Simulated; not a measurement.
**One crystal, many levels of theory: AsP (honeycomb bilayer)**

Aim: the gap of AsP (honeycomb bilayer) at several levels of theory on one structure, with the time that each takes.

Calculated with an electronic-structure code; density functionals, hybrids and G0W0, plane waves, PAW.

## 1. Set-up

The cell holds 4 atoms: 2 P and 2 As. Its edges and angles: a = 3.439 Å, b = 3.439 Å, c = 34.200 Å, α = 90.0°, β = 90.0°, γ = 120.0°. Regions: layer 1 (PAs-hc), 2 atoms (1 P and 1 As); layer 2 (PAs-hc), 2 atoms (1 P and 1 As). Vacuum lies along c.

The structure was relaxed with PBE-D3(BJ). In the band run's own cell and settings the largest force is 0.11 eV/Å. The runs that relaxed it are not among those shown. The default PAW set here is soft_2. Its files were made with PBE. The Coulomb interaction is cut off across the vacuum.

## 2. PBE on the 6×6×1 mesh

Levels along a band path and on the mesh show where this functional puts the band edges.

This step: DFT, PBE, plane waves, PAW.

input.yaml reads:

```yaml
crystal:
  lattice:
    - [3.4392873884, 0.0, 0.0]
    - [-1.7196436942, 2.9785102493, 0.0]
    - [0.0, 0.0, 34.2]
  atoms:
    - { symbol: P, position: [0.3333333333, 0.6666666667, 0.4578310758] }
    - { symbol: As, position: [0.6666666667, 0.3333333333, 0.4192374731] }
    - { symbol: P, position: [0.0, 0.0, 0.5807625269] }
    - { symbol: As, position: [0.6666666667, 0.3333333333, 0.5422908274] }
  periodic: [true, true, false]
kpoints:
  mp_grid: { grid: [6, 6, 1] }
  band_path:
    path:
      - [0, 0, 0]
      - [0.5, 0, 0]
      - [0.3333333333333, 0.3333333333333, 0]
      - [0, 0, 0]
    npoints: 10
hamiltonian:
  xc: pbe
scf:
  occupations: { method: fermi_dirac, width: 0.02 }
  n_extra_bands: 5
output:
  eigenvalues: true
  forces: true
  stress: true
  write_density: true
  write_potential: true
  elf: true
  volumetric_format: npy
```

Launch:

```bash
dft run input.yaml --threads 4 --pin off --max-ram 17510MiB --backend cpu --events-out ev --progress --plain --runs-dir out
```

Numbers of over 12 decimals in the logs are rounded to 6 here.

Log:

```text
scf.n_extra_bands = 5 over 20 filled bands (N_el = 40.0): the run solves 25 bands
Engine: dft, aarch64-unknown-linux-gnu
Pseudopotentials: kind: paw
Pseudopotential: P, paw, valence charge 5, recommended cutoff 420 eV (normal), P.paw
Pseudopotential: As, paw, valence charge 15, recommended cutoff 420 eV (normal), As.paw
Functional definition: PBE
  parameter kappa = 0.804
  parameter beta = 0.066725
  exchange = pbe_x(kappa = kappa, mu = beta*pi^2/3)
  correlation = pbe_c(beta = beta)
Crystal: 4 atoms, lattice volume = 350.343 Å³
Basis set: ecut = 420 eV, 6823 PW (Γ), exchange–correlation on 48×48×480 points (8 copies of the dense FFT grid, shifted against one another)
Bands: 25, of which v1, the nominal top of the filled ones, is band 20 counted from 1 (19 counted from 0)
Symmetry: 6 space group operations
Space group: P3m1 (ITA 156), of the structure as read, at distance tolerance 7.0e-5 Å
k-points: 7 of 36 (time reversal used)
Non-local potential: P, projectors of the file, l = 0: 2, l = 1: 2, l = 2: 2
Non-local potential: As, projectors of the file, l = 0: 2, l = 1: 2, l = 2: 3, l = 3: 1
PAW form: soft (Blöchl's): semilocal exchange-correlation on the pseudo side does not see the compensation charge
PAW one-centre angular grid: P, 110 points (default); XC on 64 Gauss nodes
PAW one-centre angular grid: As, 590 points (default); XC on 64 Gauss nodes
Initial density: superposition of atomic densities (neutral atoms: chi_scale 0, normalization atom), corrected by the library's trained network
Initial wavefunctions: pseudopotential atomic-orbital guess
Functional: x = pbe(κ = 0.804, μ = 0.219515), c = pbe(β = 0.066725)
SCF iter   1: F=—  HF=-11223.326778 eV  |F-HF|=—  |Δ(HF+E_count)|=         —  Δρ=1.43e-3  dr2=1.94e-1  ethr=1.77e-3  ⟨swp⟩=12.1  Hψ=1203  notcnv=0
preconditioner: auto → Resta (q_TF=auto, 1.900 Å⁻¹)  ε∞=2.0  [insulator: Δε(μ)=0.776 eV  Ē_g=8.831 eV  σ=0.020 eV  W_gap=1.00  n_scr=20 (ndim 8)  ℏωp=8.9 eV  f_vac=0.723  D(μ)=0.00/eV (n_scr^D=0)  ε∞_Penn≈2.0  vacuum switching on, ρ_ref=5.7e-3 e/Å³]
SCF iter   2: F=—  HF=-11223.359132 eV  |F-HF|=—  |Δ(HF+E_count)|=   3.24e-2  Δρ=3.26e-3  dr2=6.03e-1  ethr=4.86e-4  ⟨swp⟩=4.0  Hψ=344  notcnv=0  defer=6  recentre
SCF iter   3: F=—  HF=-11223.308836 eV  |F-HF|=—  |Δ(HF+E_count)|=   5.03e-2  Δρ=7.11e-4  dr2=1.43e-2  ethr=4.86e-4  ⟨swp⟩=3.6  Hψ=328  notcnv=0  defer=5
SCF iter   4: F=—  HF=-11223.307150 eV  |F-HF|=—  |Δ(HF+E_count)|=   1.69e-3  Δρ=3.19e-4  dr2=1.86e-3  ethr=3.57e-5  ⟨swp⟩=3.0  Hψ=335  notcnv=0  defer=5
SCF iter   5: F=—  HF=-11223.307119 eV  |F-HF|=—  |Δ(HF+E_count)|=   3.10e-5  Δρ=2.08e-4  dr2=2.14e-4  ethr=4.65e-6  ⟨swp⟩=2.4  Hψ=217  notcnv=0  defer=5
SCF iter   6: F=—  HF=-11223.307193 eV  |F-HF|=—  |Δ(HF+E_count)|=   7.40e-5  Δρ=8.78e-5  dr2=4.48e-5  ethr=5.34e-7  ⟨swp⟩=2.3  Hψ=245  notcnv=0  defer=5
SCF iter   7: F=—  HF=-11223.307195 eV  |F-HF|=—  |Δ(HF+E_count)|=   2.37e-6  Δρ=2.62e-5  dr2=3.52e-6  ethr=1.12e-7  ⟨swp⟩=2.6  Hψ=254  notcnv=0  defer=4
SCF iter   8: F=—  HF=-11223.307197 eV  |F-HF|=—  |Δ(HF+E_count)|=   1.70e-6  Δρ=6.53e-6  dr2=2.52e-7  ethr=8.79e-9  ⟨swp⟩=2.3  Hψ=249  notcnv=0  defer=4
SCF iter   9: F=-11223.307197 eV  HF=-11223.307197 eV  |F-HF|=2.30e-9  |Δ(HF+E_count)|=   2.81e-7  Δρ=1.28e-6  dr2=8.39e-9  ethr=2.50e-10  ⟨swp⟩=19.4  Hψ=1789  notcnv=0
SCF 1 converged in 9 iterations: F = -11223.307197 eV  dr2 = 8.39e-9
[...]
NSCF: frozen V_eff on 31 k-points
SCF converged after 9 iterations
Free energy (F): -11223.307197 eV
Harris-Foulkes:  -11223.307197 eV  (|F-HF|=2.30e-9)
Internal energy: -11223.307197 eV  (E = F + TS)
E sigma→0 (E₀):  -11223.307197 eV
Entropy (-TS):   -0.000000 eV (-0.000 meV/atom)
Fermi energy:    -4.657209 eV
--- Per-component energies (eV) ---
  E_band       = -1035.025938
  E_kinetic    = 343.119126
  E_local      = -88706.561959  (includes V_loc(G=0)·N_el)
  E_nonlocal   = -1272.737072
  E_hartree    = 44214.348436
  E_xc         = -279.805486
  E_vxc        = -277.709735  (∫ρ·V_xc dr)
  E_paw        = -4808.335988  (= ΣΔE_a)
  E_vpaw       = 450.157787  (= ΣTr[D̂ρ^β])
  E_aug_tail   = 0.000023  (compensation charges beyond the density's cutoff)
  E_ewald      = 39286.665723
  E_smearing   = -0.000000  (= −TS)
  E_closure    = 0.000000  (closes the sum)
  Σ components = -11223.307197   (vs F -11223.307197, Δ=0.00e0)
--- Forces (eV/Å), atoms counted from 1 ---
  atom   1  P      0.00000000     0.00000000    -0.09950484
  atom   2  As     0.00000000     0.00000000    -0.06627169
  atom   3  P      0.00000000     0.00000000     0.05742943
  atom   4  As     0.00000000    -0.00000000     0.10833626
  max |Σ_I F_I| component: 1.08e-5 eV/Å
--- 2D stress c σ (N/m, compression-positive) ---
        2.077651      -0.000000       0.000000
       -0.000000       2.077651       0.000000
        0.000000       0.000000       0.000000
  P = ½ c Tr σ = 2.0777 N/m
--- Band table (eV; the first three rows and the last of 7) ---
  k-point 0: bands = [... 16 lower, -6.0266, -5.5687, -5.5687, -5.0050, -3.1584, -2.4599 (-2.4599°), -2.2656, -2.2656, ... 1 higher]
  k-point 1: bands = [... 16 lower, -6.7523, -6.7284, -6.2849, -4.9852, -3.3656, -2.8265, -1.5612 (-1.5612°), -1.1307, ... 1 higher]
  k-point 2: bands = [... 16 lower, -7.6932, -7.2209, -6.7191, -6.0375, -4.3304, -3.3407, -1.9447, -1.2716, ... 1 higher]
  k-point 6: bands = [... 16 lower, -8.2842, -7.9949, -7.4235, -7.2136, -4.0472, -3.4201, -1.3420, -0.8642, ... 1 higher]
  ° read free of the cell's end (the report's vacuum.weakly_bound_levels)
```

Elapsed: 3.6 s, on 4 threads of Arm Neoverse V2, shared host; peak memory 0.62 GiB; 14 s of CPU time.

In the SCF lines HF is the Harris–Foulkes energy and dr2 the Hartree energy of the density residual, in eV; the loop may stop once dr2 is under the threshold and the program's other checks hold. Hψ counts applications of the Hamiltonian.

This step gave:

```
filled bands                    : 20
gap                             : 0.5473 eV
valence top at                  : k = (0.067, 0.067, 0.000)
conduction bottom at            : k = (0.350, 0.000, 0.000)
least direct gap                : 1.459 eV
cell height                     : 34.2 Å
thickness between outer atoms   : 5.524 Å
ionisation potential (top face) : 5.373 eV
electron affinity (top face)    : 4.826 eV
```

Over mesh and path the gap is 0.547 eV, from k = (0.067, 0.067, 0.000) to k = (0.350, 0.000, 0.000). The least direct gap found is 1.459 eV, at k = (0.250, 0.000, 0.000).

## 3. PBE+SOC on the 6×6×1 mesh

This run has two-component orbitals with spin-orbit coupling.

This step: DFT, PBE with spin-orbit coupling, plane waves, PAW.

input.yaml, the sections that differ from step 2:

```yaml
kpoints:
  mp_grid: { grid: [6, 6, 1] }
  band_path:
    path:
      - [0.0, 0.0, 0.0]
      - [0.5, 0.0, 0.0]
      - [0.3333333333, 0.3333333333, 0.0]
      - [0.0666666667, 0.0666666667, 0.0]
      - [0.35, 0.0, 0.0]
      - [0.25, 0.0, 0.0]
    npoints: 1
scf:
  occupations: { method: fermi_dirac, width: 0.02 }
  n_extra_bands: 10
magnetization:
  noncollinear: true
  spin_orbit: true
# crystal, hamiltonian, output: as in step 2
```

Log:

```text
[...]
non-collinear run that drives no moment, with spin-orbit: no starting moment large enough to seed its density (crystal.atoms[].spin), no starting occupations that ask for one, no magnetisation constraint and no magnetic field, so the semilocal B_xc is pinned to zero
Crystal: 4 atoms, lattice volume = 350.343 Å³
Basis set: ecut = 420 eV, 6823 PW (Γ), exchange–correlation on 48×48×480 points (8 copies of the dense FFT grid, shifted against one another)
Bands: 50, of which v1, the nominal top of the filled ones, is band 40 counted from 1 (39 counted from 0)
Symmetry: 6 space group operations + 6 with time reversal
[...]
k-points: 7 of 36 (time reversal used)
Projection manifold: j_resolved (fully-relativistic pseudo-atomic orbitals)
[...]
atom   2  As     0.00000000     0.00000000    -0.06635340
  atom   3  P      0.00000000     0.00000000     0.05758158
  atom   4  As     0.00000000    -0.00000000     0.10817150
  max |Σ_I F_I| component: 2.77e-5 eV/Å
--- 2D stress c σ (N/m, compression-positive) ---
        2.082429      -0.000000       0.000000
       -0.000000       2.082429       0.000000
        0.000000       0.000000       0.000000
  P = ½ c Tr σ = 2.0824 N/m
--- Band table (eV; the first three rows and the last of 7) ---
  k-point 0: bands = [... 36 lower, -5.4999, -5.4999, -4.9969, -4.9969, -3.1609, -3.1609, -2.4694 (-2.4694°), -2.4694 (-2.4694°), ... 6 higher]
  k-point 1: bands = [... 36 lower, -6.2876, -6.2855, -5.0025, -4.9660, -3.3795, -3.3524, -2.8435, -2.8146, ... 6 higher]
  k-point 2: bands = [... 36 lower, -6.7349, -6.6969, -6.0626, -6.0103, -4.3482, -4.3109, -3.3609, -3.3224, ... 6 higher]
  k-point 6: bands = [... 36 lower, -7.4575, -7.3950, -7.2128, -7.2102, -4.0740, -4.0187, -3.4523, -3.3893, ... 6 higher]
  ° read free of the cell's end (the report's vacuum.weakly_bound_levels)
[key lines of the parts left out:]
SCF converged after 10 iterations
Magnetization: |M| = 0.0000 μB,  M = (+0.0000, +0.0000, +0.0000) μB
Free energy (F): -11223.567133 eV
Fermi energy:    -4.656467 eV
```

Elapsed: 16 s, on 4 threads; peak memory 1.6 GiB; 61 s of CPU time.

Numbers from this step:

```yaml
gap: 0.5183 eV
valence_top_at: k = (0.067, 0.067, 0.000)
conduction_bottom_at: k = (0.350, 0.000, 0.000)
least_direct_gap: 1.420 eV
cell_height: 34.2 Å
thickness_between_outer_atoms: 5.524 Å
ionisation_potential_top_face: 5.361 eV
electron_affinity_top_face: 4.843 eV
```

Over mesh and listed points the gap is 0.518 eV, from k = (0.067, 0.067, 0.000) to k = (0.350, 0.000, 0.000). The least direct gap found is 1.420 eV, at k = (0.250, 0.000, 0.000). PBE+SOC against PBE: 0.518 − 0.547 = −0.029 eV, with the same mesh, set of files (read in its fully relativistic form for the spin-orbit run) and cutoff, and both edges at the same k points. The spin-orbit run sees mesh and listed points alone, so its gap is an upper bound: the coupling can move an edge off these points, the more so as this crystal has no centre of inversion, and the change over the zone, its sign included where it is small, is not known. The program's warnings for this run: xc potential rough in thin density.

## 4. HSE06 on the 6×6×1 mesh

HSE06 mixes in a quarter of exact exchange at short range.

This step: DFT, HSE06, plane waves, PAW.

Changes to input.yaml since step 3:

```diff
@@ -23,16 +23,7 @@
 hamiltonian:
-  xc: pbe
+  xc: hse06
 scf:
-  occupations: { method: fermi_dirac, width: 0.02 }
-  n_extra_bands: 10
-magnetization:
-  noncollinear: true
-  spin_orbit: true
+  occupations: { method: fixed }
+  n_extra_bands: 5
 output:
   eigenvalues: true
-  forces: true
-  stress: true
-  write_density: true
-  write_potential: true
-  elf: true
-  volumetric_format: npy
```

Log:

```text
[...]
davidson cushion auto → on  (no smearing: the cushion is to keep the highest requested band from converging to the state above it; pin scf.eigensolver.cushion to override)
Crystal: 4 atoms, lattice volume = 350.343 Å³
Basis set: ecut = 420 eV, 6823 PW (Γ)
Bands: 25, of which v1, the nominal top of the filled ones, is band 20 counted from 1 (19 counted from 0)
Symmetry: 6 space group operations
[...]
k-points: 7 of 36 (time reversal used)
[...]
k-point 0: bands = [... 16 lower, -6.5228, -6.0308, -6.0308, -5.3728, -2.7634, -2.0477, -1.8982, -1.8982, ... 1 higher]
  k-point 1: bands = [... 16 lower, -7.3271, -7.3096, -6.8067, -5.3882, -3.0916, -2.5202, -1.1208, -0.7429, ... 1 higher]
  k-point 2: bands = [... 16 lower, -8.3534, -7.8446, -7.2949, -6.5347, -4.1502, -3.1112, -1.6302, -0.8839, ... 1 higher]
  k-point 6: bands = [... 16 lower, -9.0149, -8.7288, -8.1193, -7.8331, -3.8848, -3.1988, -0.9171, -0.4339, ... 1 higher]
  the weakly bound empty levels are not read free of the cell's end (exact_exchange)
[key lines of the parts left out:]
Free energy (F): -11226.406736 eV
Fermi energy:    -5.372769 eV
```

The job ended after 95 s (4 threads; peak memory 4.6 GiB; 6 min of CPU time).

Numbers from this step:

```yaml
gap: 1.114 eV
valence_top_at: k = (0.067, 0.067, 0.000)
conduction_bottom_at: k = (0.350, 0.000, 0.000)
least_direct_gap: 2.102 eV
ionisation_potential_top_face: 5.777 eV
electron_affinity_top_face: 4.663 eV
exact_exchange_fraction: 0.25
```

Over mesh and listed points the gap is 1.114 eV, from k = (0.067, 0.067, 0.000) to k = (0.350, 0.000, 0.000). The least direct gap found is 2.102 eV, at k = (0.250, 0.000, 0.000). On the 6×6×1 mesh alone the same run gives 1.223 eV, so that mesh misses an edge of HSE06: 1.223 − 1.114 = +0.109 eV. HSE06 against PBE: 1.114 − 0.547 = +0.567 eV, with the same mesh, files and cutoff, and both edges at the same k points. The program's warnings for this run: metallic iterate.

## 5. G0W0@PBE, 6×6×1 mesh, 516 empty bands, screening to 75 eV

G0W0 replaces the xc potential by a self-energy built once from the orbitals of the start. Levels are corrected in the window of bands that the input names, at points of the mesh.

This step: G0W0 on PBE, plane waves, PAW.

input.yaml reads:

```yaml
crystal:
  lattice:
    - [3.4392873884, 0.0, 0.0]
    - [-1.7196436942, 2.9785102493, 0.0]
    - [0.0, 0.0, 34.2]
  atoms:
    - { symbol: P, position: [0.3333333333, 0.6666666667, 0.4578310758] }
    - { symbol: As, position: [0.6666666667, 0.3333333333, 0.4192374731] }
    - { symbol: P, position: [0.0, 0.0, 0.5807625269] }
    - { symbol: As, position: [0.6666666667, 0.3333333333, 0.5422908274] }
  periodic: [true, true, false]
kpoints:
  mp_grid: { grid: [6, 6, 1] }
hamiltonian:
  xc: pbe
scf:
  occupations: { method: fixed }
  convergence: { dr2_threshold: 1.0e-10 }
gw:
  n_empty_bands: 516
  ecut_chi: 75.0
  qp_bands: [v2, c2]
  qp_kpoints: band_edges
  screening: { model: contour_deformation }
```

Log:

```text
[...]
Crystal: 4 atoms, lattice volume = 350.343 Å³
Basis set: ecut = 420 eV, 6823 PW (Γ)
Bands: 24, of which v1, the nominal top of the filled ones, is band 20 counted from 1 (19 counted from 0)
Symmetry: 6 space group operations
[...]
k-points: 7 of 36 (time reversal used)
[...]
1    22     -2.8266    -8.9655    -3.7513   -13.1732  0.7357    -2.3685    -2.3702  root
[...]
6    19     -7.4236   -15.8244     2.2170   -13.1356  0.6876    -7.9012    -7.8952  root
     6    20     -7.2137   -16.1104     1.8435   -13.8143  0.7114    -7.6706    -7.6662  root
     6    21     -4.0472    -7.5513    -3.3784   -11.2215  0.7458    -3.7534    -3.7555  root
     6    22     -3.4201    -7.7292    -3.4896   -11.5493  0.7447    -3.0872    -3.0897  root
[key lines of the parts left out:]
SCF converged after 14 iterations
Free energy (F): -11223.307214 eV
Fermi energy:    -4.985265 eV
```

Run time: 5.3 min. Hardware: 4 threads; peak memory 5.6 GiB.

This step gave:

```
bands summed                                    : 536
plane waves in the screening matrix             : 559
G0W0 gap over the corrected points              : 1.420 eV
k of the valence top                            : 0, 0.1667, 0
k of the conduction bottom                      : 0, 0.3333, 0
starting gap on the mesh                        : 0.6548 eV
Z at the valence top                            : 0.7335
Z at the conduction bottom                      : 0.7519
least direct G0W0 gap over the corrected points : 2.485 eV
```

Over 6 of 7 irreducible mesh points the G0W0 gap is 1.420 eV, from k = (0.000, 0.167, 0.000) to k = (0.000, 0.333, 0.000). The PBE gap of this run on the mesh is 0.655 eV. The two states that bound the G0W0 gap lie that far apart at the start, so the correction of the gap is 1.420 − 0.655 = +0.765 eV.

(Part 1 of 2 ends here.)

[Paths, hosts, dates, memory and timing lines, banners, echoed tables and standing remarks are left out of the program output.]

[Logs are printed without paths, hosts, clocks, repeated set-up lines and the standing remarks that a program may print on its own settings, such as how far it seeks lower states.]

[Runs of the session that timed out or met a known fault of the program may be left out.]

[Cells called generated may have been cut or substituted from an entry of the Crystallography Open Database or the Materials Project.]

[Hosts, paths, dates, database ids (printed as entryN), source tags and the programs' standing remarks are cut or masked in the printed files.]
